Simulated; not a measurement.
# A YN/CaO heterostructure: alignment and tunnelling, part 6 of 6

Aim: the band alignment of YN/CaO and what a thin layer of the second crystal passes. The lead is YN rock salt(001) and the layer set into it CaO rock salt(001), on a common net of side 3.415 Å (-1.6 % and +0.0 % against typed lattice constants near PBE's). Layer spacings come from each crystal relaxed along the normal on that net, and the joins take the mean spacing. The first steps treat the bulk crystals alone. r2SCAN has lattice constants of its own, so the true strain differs.

r2SCAN DFT, plane waves, PAW files (the session's first sound run).

So far. Step 11 (Aligning the bands): The valence offset is -1.99 eV. Inside the windows the averaged potential varies by 0.0088 eV at most, within the program's limit of 0.03 eV. By hand: the valence edge lies +7.267 eV from the mean potential in the first crystal and +3.533 eV in the second, and the means differ by +1.743 eV across the join, so the offset is (+3.533) − (+7.267) + (+1.743) = -1.992 eV. Step 13 (Relaxation): The largest force component on a free atom ends at 0.015 eV/Å.

## (14) T(E) with relaxed joins, stack YN 8 / CaO 5, barrier thickness 11.98 Å

This step: r2SCAN DFT, plane waves, PAW files; ballistic transmission by layer matching, the first crystal as both leads.

T(E) again on the relaxed positions.

Contents of input.yaml:

```yaml
crystal:
  lattice:
    - [3.415, 0.0, 0.0]
    - [0.0, 3.415, 0.0]
    - [1.7075, 1.7075, 31.6647336959]
  atoms:
    - { symbol: "N", position: [-0.0005159275, -0.0005159275, 0.0010175717] }
    - { symbol: "Y", position: [0.4997586447, 0.4997586447, 0.0004689212] }
    - { symbol: "N", position: [0.4610704035, 0.4610704035, 0.0778591931] }
    - { symbol: "Y", position: [-0.0389295965, -0.0389295965, 0.0778591931] }
    - { symbol: "N", position: [-0.0778591931, -0.0778591931, 0.1557183861] }
    - { symbol: "Y", position: [0.4221408069, 0.4221408069, 0.1557183861] }
    - { symbol: "N", position: [0.3832112104, 0.3832112104, 0.2335775792] }
    - { symbol: "Y", position: [-0.1167887896, -0.1167887896, 0.2335775792] }
    - { symbol: "N", position: [-0.1557183861, -0.1557183861, 0.3114367723] }
    - { symbol: "Y", position: [0.3442816139, 0.3442816139, 0.3114367723] }
    - { symbol: "N", position: [0.3053520173, 0.3053520173, 0.3892959653] }
    - { symbol: "Y", position: [-0.1946479827, -0.1946479827, 0.3892959653] }
    - { symbol: "N", position: [-0.2335775792, -0.2335775792, 0.4671551584] }
    - { symbol: "Y", position: [0.2664224208, 0.2664224208, 0.4671551584] }
    - { symbol: "N", position: [0.2280087518, 0.2280087518, 0.5439967798] }
    - { symbol: "Y", position: [-0.2722658204, -0.2722658204, 0.5445454303] }
    - { symbol: O, position: [-0.3105968871, -0.3105968871, 0.6211945309] }
    - { symbol: Ca, position: [0.1890919059, 0.1890919059, 0.6218165613] }
    - { symbol: O, position: [0.1513535347, 0.1513535347, 0.6972944992] }
    - { symbol: Ca, position: [-0.3485666433, -0.3485666433, 0.6971345596] }
    - { symbol: O, position: [-0.3862535879, -0.3862535879, 0.7725071757] }
    - { symbol: Ca, position: [0.1137464121, 0.1137464121, 0.7725071757] }
    - { symbol: O, position: [0.0761392896, 0.0761392896, 0.8477198522] }
    - { symbol: Ca, position: [-0.4239405325, -0.4239405325, 0.8478797919] }
    - { symbol: O, position: [-0.4619102886, -0.4619102886, 0.9238198206] }
    - { symbol: Ca, position: [0.0384009183, 0.0384009183, 0.9231977902] }
kpoints:
  mp_grid: { grid: [8, 8, 1] }
scf:
  occupations: { method: fermi_dirac, width: 0.02585 }
  max_iter: 120
hamiltonian:
  xc: r2scan
output:
  eigenvalues: true
  dos: null
  transmission:
    leads: [[6, 8]]
    kpoints: [[0.0, 0.0], [0.5, 0.5]]
    e_range: [-1.75, 2.25]
    de: 0.05
  write_potential: true
  write_density: true
  volumetric_format: npy
checkpoint:
  write: relaxed.run
  compress: false
  write_wavefunctions: false
```

The run is started by

```console
$ dft run input.yaml --threads 4 --pin off --max-ram 10240MiB --backend cpu --events-out ev --progress --plain --runs-dir out
```

Numbers of over 12 decimals in the logs are rounded to 6 here.

Log:

```text
Warning: at least one further symmetry operation maps every atom of the structure, as the run holds it, onto an atom to within 2.02e-5 (fractional), and is not used: no operation is sought that the atoms, as the run holds them, miss by more than 2.00e-5, twice crystal.symmetry.tolerance (1.0e-5). The run uses 4 unitary operations. The run imposes no operation that its atoms and lattice do not hold. Figures that only  [...]
Warning: 8 further operations each map every atom onto an atom to within the bar at which the run's group was sought, crystal.symmetry.tolerance = 1.0e-5 (fractional) or twice it, and were not used: together with those that the run uses (4 unitary) they do not form a group (the best of them misses by 1.43e-5). An atom lies off a symmetric position by an amount comparable with the tolerance. The run imposes no operation that its atoms and lattice do not hold. Figures that only the operations left out would make equal are not made equal, and some can differ by far more than the structure misses those operations by: [rest of the remark cut]
[...]
Crystal: 26 atoms, lattice volume = 369.281 Å³
Basis set: ecut = 500 eV, 9375 PW (Γ), exchange–correlation on 100×100×960 points (64 copies of the dense FFT grid, shifted against one another)
Bands: 130, of which v1, the nominal top of the filled ones, is band 104 counted from 1 (103 counted from 0)
Symmetry: 4 space group operations
k-points: 21 of 64
[...]
SCF iter   1: F=—  HF=-45957.190950 eV  |F-HF|=—  |Δ(HF+E_count)|=         —  Δρ=1.10e-2  dr2=6.27e-1  dr2_τ=1.05e0  ethr=1.77e-3  ⟨swp⟩=11.8  Hψ=14004  notcnv=0  defer=122
[...]
SCF iter   9: F=-45958.010231 eV  HF=-45958.010231 eV  |F-HF|=1.11e-9  |Δ(HF+E_count)|=   1.56e-8  Δρ=1.91e-6  dr2=1.24e-8  dr2_τ=2.01e-9  ethr=4.81e-11  ⟨swp⟩=15.3  Hψ=11837  notcnv=0
SCF 1 converged in 9 iterations: F = -45958.010231 eV  dr2 = 1.24e-8
[...]
transmission: 12 of 96 steps passed
transmission: 20 of 96 steps passed
[...]
transmission: 96 of 96 steps passed
SCF converged after 9 iterations
Free energy (F): -45958.010231 eV
[...]
Internal energy: -45958.010231 eV  (E = F + TS)
E sigma→0 (E₀):  -45958.010231 eV
Entropy (-TS):   -0.000000 eV (-0.000 meV/atom)
Fermi energy:    11.448830 eV
[...]
--- Band table (eV; the first three rows and the last of 21) ---
  k-point 0: bands = [... 100 lower, 11.0069, 11.0069, 11.1184, 11.1184, 11.7614, 11.8997, 12.1481, 12.4987, ... 22 higher]
  k-point 1: bands = [... 100 lower, 10.4732, 10.5779, 10.6693, 10.6793, 12.5997, 12.7002, 12.8946, 13.1794, ... 22 higher]
  k-point 2: bands = [... 100 lower, 9.7742, 9.8378, 9.9097, 10.2692, 14.1017, 14.1768, 14.3298, 14.5313, ... 22 higher]
  k-point 20: bands = [... 100 lower, 10.5211, 10.5235, 10.6354, 10.6375, 11.8978, 11.9073, 12.4519, 12.4919, ... 22 higher]
--- Transmission ---
  basis      : 121 plane waves across, 48 finite elements along
  points     : 2, as listed
[...]
channels       : 0.000000e0 a spin
[...]
slowest decay  : 0.0800 /Å at (0.5000, 0.5000)
  junction   : crystal 0 to crystal 0, 8.82 to 38.01 Å
    transmission   : 0.000000e0 a spin
[...]
```

Wall time 48 s (4 threads of Arm Neoverse V2, shared host); peak memory 2.7 GiB.

Numbers from this step:

* Fermi energy: 11.45 eV
* potential step in the lower lead: 4.2 meV

One spin. Table of transmission, mean over the listed wavevectors by energy, zero at the Fermi level:

```
energy (eV)  transmission, mean over the listed wavevectors
      -1.75                                         0.00578
      -1.65                                         0.00490
      -1.55                                         0.00418
      -1.45                                         0.00358
      -1.30                                         0.00286
      -1.20                                         0.00247
      -1.10                                         0.00213
      -1.00                                         0.00181
      -0.90                                         0.00149
      -0.80                                         0.00108
      -0.65                                          5.5e-4
      -0.55                                          3.4e-4
      -0.45                                          1.4e-4
      -0.35                                          8.9e-7
      -0.25                                               0
      -0.15                                               0
       0.00                                               0
       0.10                                               0
       0.20                                               0
       0.30                                          3.7e-4
       0.40                                          8.2e-4
       0.50                                         0.00138
       0.65                                         0.00252
       0.75                                         0.00361
       0.85                                         0.00511
       0.95                                         0.00721
       1.05                                          0.0102
       1.15                                          0.0146
       1.30                                          0.0258
       1.40                                          0.0387
       1.50                                          0.0603
       1.60                                           0.101
       1.70                                           0.236
       1.80                                           0.647
       1.95                                           0.644
       2.05                                           0.920
       2.15                                            1.20
       2.25                                            1.42
```

At the listed wavevectors the lead's channels close after -0.30 eV and open again at +0.25 eV (grid energies). At +0.45 eV, 0.2 eV over the upper of these grid energies, the mean transmission is 0.0011, and at -0.50 eV it is 2.4e-4. In the worse lead the potential repeats within 4.2 meV, which the program lets pass.

## (15) Band offsets on the relaxed joins

This step: Band offsets by the line-up of averaged potentials, r2SCAN DFT, plane waves, PAW files.

The spacings at the joins set the interface dipole, so the alignment is repeated on the relaxed stack.

Contents of align.yaml:

```yaml
offset:
  left: { bulk: { run: YN.run }, window: [6.761, 11.691], period: 2.4654 }
  right: { bulk: { run: CaO.run }, window: [23.081, 27.074], period: 2.3883 }
  interface: { run: relaxed.run, axis: 3 }
```

The run is started by

```console
$ dft align-bands align.yaml -- --threads 4 --pin off
```

Log:

```text
valence offset -2.283 eV, conduction offset +1.379 eV (right less left)
[...]
line-up +1.4515 eV
  of the cell's run: the potential's macroscopic average varies by 0.0366 eV from 23.081 to 27.074 Å, more than 0.03 eV: the crystal is too thin there to have an interior, or the window reaches out of it, or the period is not the layers'
```

It took 0.07 s on 4 threads.

Numbers from this step:

```yaml
valence_band_offset: -2.283 eV
conduction_band_offset: 1.379 eV
line_up_of_the_mean_potentials: 1.451 eV
climb_of_the_potential_across_the_left_window: -0.001139 eV
climb_of_the_potential_across_the_right_window: -0.006162 eV
```

The valence offset is -2.28 eV. The program warns that the averaged potential varies by up to 0.037 eV inside a window, over its limit of 0.03 eV, so these middles are not quite bulk-like. By hand: the valence edge lies +7.267 eV from the mean potential in the first crystal and +3.533 eV in the second, and the means differ by +1.451 eV across the join, so the offset is (+3.533) − (+7.267) + (+1.451) = -2.283 eV.

## (16) A check of the settings

This step: r2SCAN DFT, plane waves, PAW files; ballistic transmission by layer matching, the first crystal as both leads; changed: output.transmission.e_range = [-0.02, 0.02], output.transmission.de = 0.01.

System of this step: YN (8) / CaO (1). The cell holds 18 atoms: 8 N, 8 Y, 1 O and 1 Ca. Its edges and angles: a = 3.415 Å, b = 3.415 Å, c = 22.243 Å, α = 85.6°, β = 85.6°, γ = 90.0°. Regions: 0: YN, 16 atoms (8 N and 8 Y); 1: CaO, 2 atoms (1 O and 1 Ca). The structure's axis is c.

This run repeats an earlier one, its twin (the barrier run, YN 8 / CaO 1), with two settings changed (output.transmission.e_range, output.transmission.de; files written aside). The setting was drawn as a possible misstep, on purpose. Where the input is shown as a difference, that is against the step before, not the twin.

Contents of input.yaml:

```yaml
crystal:
  lattice:
    - [3.415, 0.0, 0.0]
    - [0.0, 3.415, 0.0]
    - [1.7075, 1.7075, 22.11144667]
  atoms:
    - { symbol: "N", position: [0.0, 0.0, 0.0] }
    - { symbol: "Y", position: [0.5, 0.5, 0.0] }
    - { symbol: "N", position: [0.444250807, 0.444250807, 0.1114983859] }
    - { symbol: "Y", position: [-0.055749193, -0.055749193, 0.1114983859] }
    - { symbol: "N", position: [-0.1114983859, -0.1114983859, 0.2229967719] }
    - { symbol: "Y", position: [0.3885016141, 0.3885016141, 0.2229967719] }
    - { symbol: "N", position: [0.3327524211, 0.3327524211, 0.3344951578] }
    - { symbol: "Y", position: [-0.1672475789, -0.1672475789, 0.3344951578] }
    - { symbol: "N", position: [-0.2229967719, -0.2229967719, 0.4459935437] }
    - { symbol: "Y", position: [0.2770032281, 0.2770032281, 0.4459935437] }
    - { symbol: "N", position: [0.2212540352, 0.2212540352, 0.5574919296] }
    - { symbol: "Y", position: [-0.2787459648, -0.2787459648, 0.5574919296] }
    - { symbol: "N", position: [-0.3344951578, -0.3344951578, 0.6689903156] }
    - { symbol: "Y", position: [0.1655048422, 0.1655048422, 0.6689903156] }
    - { symbol: "N", position: [0.1097556493, 0.1097556493, 0.7804887015] }
    - { symbol: "Y", position: [-0.3902443507, -0.3902443507, 0.7804887015] }
    - { symbol: O, position: [-0.4451221754, -0.4451221754, 0.8902443507] }
    - { symbol: Ca, position: [0.0548778246, 0.0548778246, 0.8902443507] }
kpoints:
  mp_grid: { grid: [8, 8, 1] }
scf:
  occupations: { method: fermi_dirac, width: 0.02585 }
  max_iter: 120
hamiltonian:
  xc: r2scan
output:
  eigenvalues: true
  transmission:
    leads: [[6, 8]]
    kpoints: [[0.0, 0.0], [0.5, 0.5]]
    e_range: [-0.02, 0.02]
    de: 0.01
  write_potential: true
  write_density: true
  volumetric_format: npy
```

The run is started by

```console
$ dft run input.yaml --threads 4 --pin off --max-ram 10240MiB --backend cpu --events-out ev --progress --plain --runs-dir out
```

Log:

```text
[...]
Crystal: 18 atoms, lattice volume = 257.869 Å³
Basis set: ecut = 500 eV, 6557 PW (Γ), exchange–correlation on 100×100×720 points (64 copies of the dense FFT grid, shifted against one another)
Bands: 90, of which v1, the nominal top of the filled ones, is band 72 counted from 1 (71 counted from 0)
Symmetry: 4 space group operations
k-points: 21 of 64
[...]
SCF iter   1: F=—  HF=-36381.097208 eV  |F-HF|=—  |Δ(HF+E_count)|=         —  Δρ=1.12e-2  dr2=4.89e-1  dr2_τ=8.09e-1  ethr=1.77e-3  ⟨swp⟩=7.3  Hψ=7548  notcnv=0  defer=59
[...]
SCF iter   9: F=-36381.619565 eV  HF=-36381.619565 eV  |F-HF|=6.26e-10  |Δ(HF+E_count)|=   2.27e-8  Δρ=2.05e-6  dr2=1.07e-8  dr2_τ=1.74e-9  ethr=6.94e-11  ⟨swp⟩=2.2  Hψ=3634  notcnv=0
SCF 1 converged in 9 iterations: F = -36381.619565 eV  dr2 = 1.07e-8
[...]
transmission: 8 of 62 steps passed
transmission: 16 of 62 steps passed
[...]
transmission: 62 of 62 steps passed
SCF converged after 9 iterations
Free energy (F): -36381.619565 eV
[...]
Internal energy: -36381.619565 eV  (E = F + TS)
E sigma→0 (E₀):  -36381.619565 eV
Entropy (-TS):   -0.000000 eV (-0.000 meV/atom)
Fermi energy:    12.101047 eV
[...]
--- Band table (eV; the first three rows and the last of 21) ---
  k-point 0: bands = [... 68 lower, 11.6415, 11.6417, 11.7815, 11.7816, 12.4118, 12.5407, 12.8677, 13.1156, ... 14 higher]
  k-point 1: bands = [... 68 lower, 11.1805, 11.2222, 11.3320, 11.4089, 13.2495, 13.3460, 13.6108, 13.8123, ... 14 higher]
  k-point 2: bands = [... 68 lower, 10.4356, 10.5000, 10.5029, 10.9654, 14.7511, 14.8281, 15.0423, 15.2147, ... 14 higher]
  k-point 20: bands = [... 68 lower, 11.0977, 11.2135, 11.2864, 11.3411, 12.4337, 12.6555, 12.9496, 13.4116, ... 14 higher]
--- Transmission ---
  basis      : 121 plane waves across, 31 finite elements along
  points     : 2, as listed
[...]
channels       : 0.000000e0 a spin
    conductance    : none, crystal 0 has no channel at the energies, or these end too early or step too widely for 300 K: set another output.transmission.e_range or a lower de, or, where they end at an eighth of basis.ecutwfc, a higher one
    slowest decay  : 0.0773 /Å at (0.5000, 0.5000)
  junction   : crystal 0 to crystal 0, 8.82 to 28.46 Å
    transmission   : 0.000000e0 a spin
[...]
```

It took 17 s on 4 threads; peak memory 1.7 GiB; 68 s of CPU time.

Residual by cycle:

cycle, log10 residual and a bar from the least value:
```
        1       -0.3 ##############################
        2       -1.4 ##########################
        3       -2.0 #######################
        4       -3.0 ###################
        5       -4.1 ###############
        6       -5.0 ###########
        7       -6.1 #######
        8       -6.9 ####
        9       -8.0
```

The run finished. A setting was moved off its sound value on purpose, so it serves as a test and not as the result.

The fault put into the input: a range too narrow for a conductance (output.transmission.e_range = [-0.02, 0.02] and output.transmission.de = 0.01).

## (17) Outcome

```json
{
 "valence-band offset (barrier less lead)": "-1.99 eV",
 "conduction-band offset (barrier less lead)": "1.67 eV",
 "valence-band offset, relaxed joins": "-2.28 eV",
 "conduction-band offset, relaxed joins": "1.38 eV"
}
```

What this shows: On joins as laid the valence offset is -1.99 eV and the conduction offset +1.67 eV. The second crystal's gap straddles the lead's (type I), so it is a barrier for electrons and for holes. The offsets join the lowest edges, whatever their valley, so carriers of one wavevector can meet a higher barrier. On relaxed joins the offsets are -2.28 and +1.38 eV, of the same type. r2SCAN still narrows gaps, if less than LDA and GGA do, and that error enters the offsets. The transmission is the mean over the listed wavevectors alone, without spin-orbit coupling.

[Logs are printed without paths, hosts, clocks, repeated set-up lines and the standing remarks that a program may print on its own settings, such as how far it seeks lower states.]

[Hosts, paths, dates, database ids (printed as entryN), source tags and the programs' standing remarks are cut or masked in the printed files.]
